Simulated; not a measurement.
# Quasiparticle gap of GaN (honeycomb bilayer)

How far does one-shot GW move the PBE gap of GaN (honeycomb bilayer)?

Program: an electronic-structure code. Level of theory: PBE, then G0W0 on it, plane waves, PAW. Results are calculated unless marked as measured.

### 1. The starting structure

The cell holds 4 atoms: 2 Ga and 2 N. Its edges and angles: a = 3.211 Å, b = 3.211 Å, c = 29.400 Å, α = 90.0°, β = 90.0°, γ = 120.0°. Regions: layer 1 (GaN-hc), 2 atoms (1 Ga and 1 N); layer 2 (GaN-hc), 2 atoms (1 Ga and 1 N). Vacuum lies along c.

The structure was relaxed with PBE-D3(BJ). The runs that relaxed it are not among those shown. The Coulomb interaction is cut off across the vacuum.

### 2. The PBE band structure

Levels along a band path and on the mesh show where this functional puts the band edges.

This step: DFT, PBE, plane waves, PAW; PAW set soft_1.

Contents of input.yaml:

```yaml
crystal:
  lattice:
    - [3.2113904918, 0.0, 0.0]
    - [-1.6056952459, 2.7811457474, 0.0]
    - [0.0, 0.0, 29.4]
  atoms:
    - { symbol: Ga, position: [0.3333333333, 0.6666666667, 0.4485857969] }
    - { symbol: "N", position: [0.6666666667, 0.3333333333, 0.4473506236] }
    - { symbol: Ga, position: [0.0, 0.0, 0.5521986251] }
    - { symbol: "N", position: [0.3333333333, 0.6666666667, 0.5526493764] }
  periodic: [true, true, false]
kpoints:
  mp_grid: { grid: [9, 9, 1] }
  band_path:
    path:
      - [0, 0, 0]
      - [0.5, 0, 0]
      - [0.3333333333333, 0.3333333333333, 0]
      - [0, 0, 0]
    npoints: 10
hamiltonian:
  xc: pbe
  pseudopotentials: { kind: paw, paw: { folder: soft_1 } }
scf:
  occupations: { method: fermi_dirac, width: 0.02 }
  n_extra_bands: 5
output:
  eigenvalues: true
  write_density: true
  write_potential: true
  elf: true
  volumetric_format: npy
```

The run is started by

```sh
dft run input.yaml --threads 4 --pin off --max-ram 17510MiB --backend cpu --events-out ev --progress --plain --runs-dir out
```

Numbers of over 12 decimals in the logs are rounded to 6 here.

The log of the run:

```text
scf.n_extra_bands = 5 over 18 filled bands (N_el = 36.0): the run solves 23 bands
Engine: dft, aarch64-unknown-linux-gnu
Pseudopotentials: kind: paw
Pseudopotential: Ga, paw, valence charge 13, recommended cutoff 420 eV (normal), soft_1/Ga.paw
Pseudopotential: N, paw, valence charge 5, recommended cutoff 420 eV (normal), soft_1/N.paw
Functional definition: PBE
  parameter kappa = 0.804
  parameter beta = 0.066725
  exchange = pbe_x(kappa = kappa, mu = beta*pi^2/3)
  correlation = pbe_c(beta = beta)
Crystal: 4 atoms, lattice volume = 262.582 Å³
Basis set: ecut = 420 eV, 5223 PW (Γ)
Bands: 23, of which v1, the nominal top of the filled ones, is band 18 counted from 1 (17 counted from 0)
Symmetry: 6 space group operations
Space group: P3m1 (ITA 156), of the structure as read, at distance tolerance 6.4e-5 Å
k-points: 12 of 81 (time reversal used)
Non-local potential: Ga, projectors of the file, l = 0: 2, l = 1: 2, l = 2: 3, l = 3: 1
Non-local potential: N, projectors of the file, l = 0: 2, l = 1: 2, l = 2: 1
PAW form: soft (Blöchl's): semilocal exchange-correlation on the pseudo side does not see the compensation charge
PAW one-centre angular grid: Ga, 590 points (default); XC on 64 Gauss nodes
PAW one-centre angular grid: N, 110 points (default); XC on 64 Gauss nodes
Initial density: superposition of atomic densities (neutral atoms: chi_scale 0, normalization atom)
Initial wavefunctions: pseudopotential atomic-orbital guess
Functional: x = pbe(κ = 0.804, μ = 0.219515), c = pbe(β = 0.066725)
SCF iter   1: F=—  HF=-8339.604780 eV  |F-HF|=—  |Δ(HF+E_count)|=         —  Δρ=7.51e-2  dr2=1.86e1  ethr=3.10e-3  ⟨swp⟩=10.8  Hψ=1835  notcnv=0
preconditioner: auto → Resta (q_TF=auto, 1.959 Å⁻¹)  ε∞=1.8  [insulator: Δε(μ)=3.787 eV  Ē_g=15.734 eV  σ=0.020 eV  W_gap=1.00  n_scr=18 (ndim 8)  ℏωp=13.7 eV  f_vac=0.742  D(μ)=0.00/eV (n_scr^D=0)  ε∞_Penn≈1.8  vacuum switching on, ρ_ref=1.8e-2 e/Å³]
SCF iter   2: F=—  HF=-8335.071002 eV  |F-HF|=—  |Δ(HF+E_count)|=    4.53e0  Δρ=3.85e-2  dr2=2.45e0  ethr=3.10e-3  ⟨swp⟩=4.5  Hψ=805  notcnv=0  defer=12
SCF iter   3: F=—  HF=-8334.471910 eV  |F-HF|=—  |Δ(HF+E_count)|=   5.99e-1  Δρ=1.19e-2  dr2=2.18e-1  ethr=3.10e-3  ⟨swp⟩=3.9  Hψ=718  notcnv=0  defer=12
SCF iter   4: F=—  HF=-8334.472234 eV  |F-HF|=—  |Δ(HF+E_count)|=   3.24e-4  Δρ=3.87e-3  dr2=2.17e-2  ethr=6.05e-4  ⟨swp⟩=4.7  Hψ=624  notcnv=0  defer=12
SCF iter   5: F=—  HF=-8334.451814 eV  |F-HF|=—  |Δ(HF+E_count)|=   2.04e-2  Δρ=8.89e-4  dr2=1.61e-3  ethr=6.03e-5  ⟨swp⟩=3.0  Hψ=689  notcnv=0  defer=12
SCF iter   6: F=—  HF=-8334.451524 eV  |F-HF|=—  |Δ(HF+E_count)|=   2.90e-4  Δρ=3.05e-4  dr2=4.95e-4  ethr=4.46e-6  ⟨swp⟩=3.8  Hψ=605  notcnv=0  defer=12
SCF iter   7: F=—  HF=-8334.451462 eV  |F-HF|=—  |Δ(HF+E_count)|=   6.22e-5  Δρ=1.37e-4  dr2=7.49e-5  ethr=1.37e-6  ⟨swp⟩=3.0  Hψ=421  notcnv=0  defer=12
SCF iter   8: F=—  HF=-8334.451403 eV  |F-HF|=—  |Δ(HF+E_count)|=   5.96e-5  Δρ=4.33e-5  dr2=5.59e-6  ethr=2.08e-7  ⟨swp⟩=2.8  Hψ=476  notcnv=0  defer=12
SCF iter   9: F=—  HF=-8334.451405 eV  |F-HF|=—  |Δ(HF+E_count)|=   2.71e-6  Δρ=2.65e-5  dr2=2.40e-6  ethr=1.55e-8  ⟨swp⟩=2.6  Hψ=442  notcnv=0  defer=12
SCF iter  10: F=—  HF=-8334.451405 eV  |F-HF|=—  |Δ(HF+E_count)|=   1.45e-7  Δρ=5.37e-6  dr2=1.11e-7  ethr=6.67e-9  ⟨swp⟩=3.1  Hψ=508  notcnv=0  defer=12
SCF iter  11: F=-8334.451405 eV  HF=-8334.451405 eV  |F-HF|=2.06e-8  |Δ(HF+E_count)|=   2.17e-8  Δρ=2.32e-6  dr2=2.41e-8  ethr=2.78e-10  ⟨swp⟩=14.1  Hψ=1485  notcnv=0
SCF 1 converged in 11 iterations: F = -8334.451405 eV  dr2 = 2.41e-8
  greatest PAW one-centre occupation: 0.996 electrons in one spin orbital (limit 2), on the Ga atom at site 2 (counted from 0), in its partial waves of l = 2
NSCF: frozen V_eff on 31 k-points
WARN: The output density's exchange-correlation potential varies sharply where the density is thin. Do not read a vacuum level from v_tot or v_xc, or from such a field of the output density. On a cell that repeats whose density bears no net charge and no dipole along the vacuum's axis use v_es (v_loc + v_h of the components); under efield.dipole_correction with no amplitude use v_es + v_field, which holds any externa [...]
SCF converged after 11 iterations
Free energy (F): -8334.451405 eV
Harris-Foulkes:  -8334.451405 eV  (|F-HF|=2.06e-8)
Internal energy: -8334.451405 eV  (E = F + TS)
E sigma→0 (E₀):  -8334.451405 eV
Fermi energy:    -4.332996 eV
--- Per-component energies (eV) ---
  E_band       = -542.573216
  E_kinetic    = 477.405701
  E_local      = -75916.343403  (includes V_loc(G=0)·N_el)
  E_nonlocal   = -111.685337
  E_hartree    = 38065.995350
  E_xc         = -242.874735
  E_vxc        = -259.152944  (∫ρ·V_xc dr)
  E_paw        = -4245.004309  (= ΣΔE_a)
  E_vpaw       = -864.784762  (= ΣTr[D̂ρ^β])
  E_aug_tail   = 0.001305  (compensation charges beyond the density's cutoff)
  E_ewald      = 33638.054023
  E_smearing   = -0.000000  (= −TS)
  E_closure    = 0.000000  (closes the sum)
  Σ components = -8334.451405   (vs F -8334.451405, Δ=0.00e0)
--- Band table (eV; the first three rows and the last of 12) ---
  k-point 0: bands = [... 14 lower, -5.9625, -5.9625, -5.4308, -5.4308, -3.4970, -2.1163 (-2.1163°), -0.6215 (-0.6328°), -0.0180, ... 1 higher]
  k-point 1: bands = [... 14 lower, -6.7155, -6.3465, -6.2098, -5.6737, -2.7200, -1.5085 (-1.5085°), -0.3470 (-0.3594°), 0.2357, ... 1 higher]
  k-point 2: bands = [... 14 lower, -7.8537, -6.7818, -6.3013, -6.2369, -1.6443, -0.7318 (-0.7318°), 0.1840 (0.1817°), 0.8065, ... 1 higher]
  k-point 11: bands = [... 14 lower, -9.9094, -9.4017, -5.8106, -5.1844, -0.8383, 0.1560, 1.5832, 2.3877, ... 1 higher]
  ° read free of the cell's end (the report's vacuum.weakly_bound_levels)
```

The job ended after 8.1 s (4 threads of Arm Neoverse N1, shared host; peak memory 0.5 GiB).

Reading the cycles: dr2 is the Hartree energy of the density residual (eV), the measure of convergence; HF is the Harris–Foulkes estimate of the energy, which meets the free energy F at convergence.

This step gave:

```
filled bands                    : 18
gap                             : 1.687 eV
valence top at                  : K
conduction bottom at            : Γ
least direct gap                : 1.934 eV
cell height                     : 29.4 Å
thickness between outer atoms   : 3.096 Å
ionisation potential (top face) : 4.878 eV
electron affinity (top face)    : 3.191 eV
```

Over mesh and path the gap is 1.687 eV, from k = (0.333, 0.333, 0.000) to k = Γ. The least direct gap found is 1.934 eV, at k = Γ. The program's warnings for this run: xc potential rough in thin density.

Electronic bands along the path, in eV, zero at the top of the highest nominally filled band:

| point | band 15 | band 16 | band 17 | band 18 | band 19 | band 20 | band 21 | band 22 |
| --- | --- | --- | --- | --- | --- | --- | --- | --- |
| Γ | -0.78 | -0.78 | -0.25 | -0.25 | 1.69 | 3.07 | 4.56 | 5.17 |
| halfway | -2.62 | -1.75 | -1.21 | -0.99 | 3.77 | 4.57 | 5.42 | 6.14 |
| M | -2.57 | -2.02 | -1.06 | -0.26 | 3.80 | 4.63 | 5.47 | 5.87 |
| halfway | -3.66 | -3.11 | -0.88 | -0.13 | 4.14 | 5.22 | 6.26 | 6.62 |
| K | -4.72 | -4.22 | -0.63 | 0.00 | 4.35 | 5.34 | 6.77 | 7.57 |
| halfway | -2.44 | -2.33 | -1.88 | -0.78 | 4.35 | 4.92 | 5.47 | 6.59 |
| Γ | -0.78 | -0.78 | -0.25 | -0.25 | 1.69 | 3.07 | 4.56 | 5.17 |

Electrostatic potential energy in the ca plane at fractional y = 0.667, with atoms of Ga and N within 0.2 Å of it. With pseudopotentials it is smooth inside the atoms' cores, unlike the true potential.

Ten even steps from '0' (-16 eV) to '9' (0 eV), each cell a mean:
```
99999999999999999999977789987522368999999999
99999999999999999999987789987421368999999999
99999999999999999999753468888644578999999999
99999999999999999997336525898621489999999999
99999999999999999985189952798200079999999999
99999999999999999985199962798100079999999999
99999999999999999987347624898500389999999999
99999999999999999998742357898644689999999999
```
Columns run along c (16.0 Å, from fractional 0.18 to 0.72 of the cell; values clipped at the 3rd and 97th percentile), rows up along a (3.2 Å). Atoms in or near the plane, at fractional coordinates: Ga at (0.45, 0.33), N at (0.55, 0.33).

ELF in the ca plane at fractional y = 0.667, with atoms of Ga and N within 0.2 Å of it. It is the smooth field of the valence electrons, not physical close to the nuclei.

Ten even steps from '0' (0.00) to '9' (0.80), each cell a mean:
```
00000000000000000023567653101222221100000000
00000000000000000023567753101222221000000000
00000000000000000013445442113455543100000000
00000000000000000012222222126999985310000000
00000000000000000012210012128965997521000000
00000000000000000012210012138963997521000000
00000000000000000012221122126999986420000000
00000000000000000012344332113566653210000000
```
Columns run along c (16.0 Å, from fractional 0.18 to 0.72 of the cell), rows up along a (3.2 Å). Atoms in or near the plane, at fractional coordinates: Ga at (0.45, 0.33), N at (0.55, 0.33).

### 3. One-shot GW

G0W0 replaces the xc potential by a self-energy built once from the orbitals of the start. Levels are corrected in the window of bands that the input names, at points of the mesh.

This step: G0W0 on PBE, plane waves, PAW; PAW set soft_1.

input.yaml, the sections that differ from step 2:

```yaml
kpoints:
  mp_grid: { grid: [6, 6, 1] }
scf:
  occupations: { method: fixed }
  convergence: { dr2_threshold: 1.0e-10 }
gw:
  n_empty_bands: 387
  ecut_chi: 75.0
  qp_bands: [v2, c2]
  qp_kpoints: band_edges
  screening: { model: contour_deformation }
# crystal, hamiltonian: as in step 2
# output: removed
```

The log of the run:

```text
[...]
Crystal: 4 atoms, lattice volume = 262.582 Å³
Basis set: ecut = 420 eV, 5223 PW (Γ)
Bands: 22, of which v1, the nominal top of the filled ones, is band 18 counted from 1 (17 counted from 0)
Symmetry: 6 space group operations
[...]
k-points: 7 of 36 (time reversal used)
[...]
SCF iter   1: F=—  HF=-8339.604634 eV  |F-HF|=—  |Δ(HF+E_count)|=         —  Δρ=7.52e-2  dr2=1.87e1  ethr=3.10e-3  ⟨swp⟩=6.3  Hψ=762  notcnv=0  defer=14
[...]
SCF iter  13: F=-8334.444305 eV  HF=-8334.444305 eV  |F-HF|=9.09e-12  |Δ(HF+E_count)|=  4.55e-11  Δρ=1.95e-7  dr2=4.04e-11  ethr=1.00e-12  ⟨swp⟩=10.1  Hψ=805  notcnv=0
SCF 1 converged in 13 iterations: F = -8334.444305 eV  dr2 = 4.04e-11
[...]
NSCF: frozen V_eff on 7 k-points
G₀W₀ screening: q 1/7
[... further progress lines ...]
SCF converged after 13 iterations
Free energy (F): -8334.444305 eV
[...]
Internal energy: -8334.444305 eV  (E = F + TS)
E sigma→0 (E₀):  -8334.444305 eV
Fermi energy:    -5.179098 eV
[...]
--- Band table (eV; the first three rows and the last of 7) ---
  k-point 0: bands = [... 14 lower, -5.9569, -5.9569, -5.4241, -5.4241, -3.4935, -2.1124 (-2.1124°), -0.6206, -0.0165]
  k-point 1: bands = [... 14 lower, -7.2606, -6.5082, -6.4699, -5.9284, -2.1585, -1.0726 (-1.0727°), -0.0551, 0.5125]
  k-point 2: bands = [... 14 lower, -7.3573, -7.2142, -6.8043, -5.7677, -0.8997, -0.6285, 0.2547, 1.0388]
  k-point 6: bands = [... 14 lower, -9.9048, -9.3961, -5.8062, -5.1791, -0.8364, 0.1584, 1.5870, 2.3926]
  ° read free of the cell's end (the report's vacuum.weakly_bound_levels)
--- G₀W₀: contour deformation, 6 samples at zero and on the imaginary axis and 2 off it, 36 q-points, 387 empty bands' worth ---
  eigenvalues of the whole cell's RPA ε∞ on this k-mesh (on a slab, of 1 + 4πα/V) = 1.1625, 2.2819, 2.2819; static W/v taken at q = 0 is 0.606306
  bands read: the sum over 405 bands ends inside a degenerate multiplet in 1 slot, whose members it reads at an even weight; the widest, k=0: bands 405 to 406 (counted from 1) at 1/2 each
  gw.qp_kpoints: band_edges: 6 of 7 stored k-points solved, in 1 pass; an edge of the gap read off the rows below is read off those points alone
    valence top: of the k-points left out ik 4 came nearest to being solved in a further pass, in band 18 (counted from 1, as in the quasiparticle table): it holds the edge there only if its correction is more favourable than any solved in that band by at least 0.781 eV; those differ by 0.042 eV
    conduction bottom: of the k-points left out ik 4 came nearest to being solved in a further pass, in band 19 (counted from 1, as in the quasiparticle table): it holds the edge there only if its correction is more favourable than any solved in that band by at least 2.479 eV; those differ by 0.283 eV
    ik  band        ε_KS         Σx   Σc(E_QP)       V_xc       Z   E_QP_lin       E_QP  E_QP is
     0    17     -5.4241   -24.4335     3.0969   -20.6219  0.7478    -6.1534    -6.1388  root
     0    18     -5.4241   -24.4335     3.0969   -20.6219  0.7478    -6.1534    -6.1388  root
     0    19     -3.4935    -9.9656    -2.9830   -13.8030  0.7911    -2.6199    -2.6391  root
     0    20     -2.1124    -9.9326    -3.3058   -14.3131  0.7821    -1.0037    -1.0377  root
     1    17     -6.4699   -23.7449     3.2108   -19.7785  0.7445    -7.2424    -7.2255  root
     1    18     -5.9284   -23.7423     3.1839   -19.8169  0.7443    -6.6861    -6.6698  root
     1    19     -2.1585    -9.7858    -2.9672   -13.6411  0.7848    -1.2481    -1.2704  root
     1    20     -1.0726    -8.2528    -3.0162   -12.2306  0.7865    -0.0860    -0.1110  root
     2    17     -6.8043   -22.6034     3.3637   -18.4752  0.7362    -7.5878    -7.5688  root
     2    18     -5.7677   -20.1358     3.2570   -16.1380  0.7265    -6.5268    -6.5085  root
     2    19     -0.8997    -9.1700    -3.5874   -13.7166  0.7771     0.0888     0.0595  root
     2    20     -0.6285    -7.1436    -3.4651   -11.4383  0.7841     0.2221     0.2010  root
     3    17     -6.2369   -20.2376     3.2680   -16.1911  0.7258    -7.0365    -7.0153  root
     3    18     -5.4410   -20.5679     3.2569   -16.5839  0.7272    -6.1857    -6.1682  root
     3    19     -1.3851    -6.9722    -3.5330   -11.1887  0.7900    -0.6890    -0.7016  root
     3    20     -0.5532    -8.4449    -3.7238   -13.0802  0.7821     0.3843     0.3584  root
     5    17     -6.3480   -19.9054     3.2449   -15.8499  0.7251    -7.1785    -7.1586  root
     5    18     -5.3651   -20.8234     3.2652   -16.8586  0.7274    -6.0804    -6.0647  root
     5    19     -0.8329    -6.8254    -3.6142   -11.1770  0.7814    -0.0799    -0.0956  root
     5    20      0.0197    -7.2515    -3.6961   -11.8018  0.7765     0.8974     0.8739  root
     6    17     -5.8062   -20.9010     3.2017   -17.0007  0.7288    -6.5198    -6.5047  root
     6    18     -5.1791   -21.1117     3.3056   -17.1046  0.7269    -5.8964    -5.8806  root
     6    19     -0.8364    -5.9182    -3.8126   -10.4070  0.7844    -0.1470    -0.1603  root
     6    20      0.1584    -6.2166    -3.8579   -10.8404  0.7809     0.9424     0.9244  root
```

Wall time 4.4 min (4 threads); peak memory 3.2 GiB.

Numbers from this step:

```yaml
bands_summed: 405
plane_waves_in_the_screening_matrix: 365
q_points_in_the_mesh: 36
g0w0_gap_over_the_corrected_points: 3.242 eV
k_of_the_valence_top: 0.3333, 0.3333, 0
k_of_the_conduction_bottom: 0, 0, 0
starting_gap_on_the_mesh: 1.686 eV
z_at_the_valence_top: 0.7269
z_at_the_conduction_bottom: 0.7911
least_direct_g0w0_gap_over_the_corrected_points: 3.500 eV
```

Over 6 of 7 irreducible mesh points the G0W0 gap is 3.242 eV, from k = (0.333, 0.333, 0.000) to k = Γ. The PBE gap of this run on the mesh is 1.686 eV. The two states that bound the G0W0 gap lie that far apart at the start, so the correction of the gap is 3.242 − 1.686 = +1.556 eV. The start of this run differs from the step before in mesh (9×9×1 and 6×6×1).

Labels follow the order of the start: v1 is the top filled band, c1 the lowest empty one; levels that stay degenerate share a row, the window can cut a multiplet, doubted levels are not marked in this list, bands outside the window were not corrected, and the list may be a part of the corrected levels. The levels before and after the correction (eV, zero at the valence-band top of each column):

|  | conduction bottom | valence top |
| --- | --- | --- |
| Kohn-Sham | 1.69 | 0.00 |
| G0W0 | 3.24 | 0.00 |

|  | level | occupation | energy (eV) |
| --- | --- | --- | --- |
| Kohn-Sham | Γ v2-v1 | 2 | -0.245 |
| Kohn-Sham | Γ c1 | 0 | 1.686 |
| Kohn-Sham | Γ c2 | 0 | 3.067 |
| Kohn-Sham | (0.333 0.333 0) v2 | 2 | -0.627 |
| Kohn-Sham | (0.333 0.333 0) v1 | 2 | 0.000 |
| Kohn-Sham | (0.333 0.333 0) c1 | 0 | 4.343 |
| Kohn-Sham | (0.333 0.333 0) c2 | 0 | 5.338 |
| G0W0 | Γ v2-v1 | 2 | -0.258 |
| G0W0 | Γ c1 | 0 | 3.242 |
| G0W0 | Γ c2 | 0 | 4.843 |
| G0W0 | (0.333 0.333 0) v2 | 2 | -0.624 |
| G0W0 | (0.333 0.333 0) v1 | 2 | 0.000 |
| G0W0 | (0.333 0.333 0) c1 | 0 | 5.720 |
| G0W0 | (0.333 0.333 0) c2 | 0 | 6.805 |

The parts of the quasiparticle energy for the two states that bound the G0W0 gap, in eV on the run's own scale (QP = start + Σx + Σc − Vxc, with Σc at the quasiparticle energy):

| edge | k | band | start | Σx | Σc | Vxc | Z | QP |
| --- | --- | --- | --- | --- | --- | --- | --- | --- |
| valence top | (0.333, 0.333, 0.000) | 18 | −5.179 | −21.112 | 3.306 | −17.105 | 0.727 | −5.881 |
| conduction bottom | Γ | 19 | −3.494 | −9.966 | −2.983 | −13.803 | 0.791 | −2.639 |

(Part 1 of 2 ends here.)

[Paths, hosts, dates, memory and timing lines, banners, echoed tables and standing remarks are left out of the program output.]

[Logs are printed without paths, hosts, clocks, repeated set-up lines and the standing remarks that a program may print on its own settings, such as how far it seeks lower states.]

[Runs of the session that timed out or met a known fault of the program may be left out.]

[Cells called generated may have been cut or substituted from an entry of the Crystallography Open Database or the Materials Project.]

[Hosts, paths, dates, database ids (printed as entryN), source tags and the programs' standing remarks are cut or masked in the printed files.]
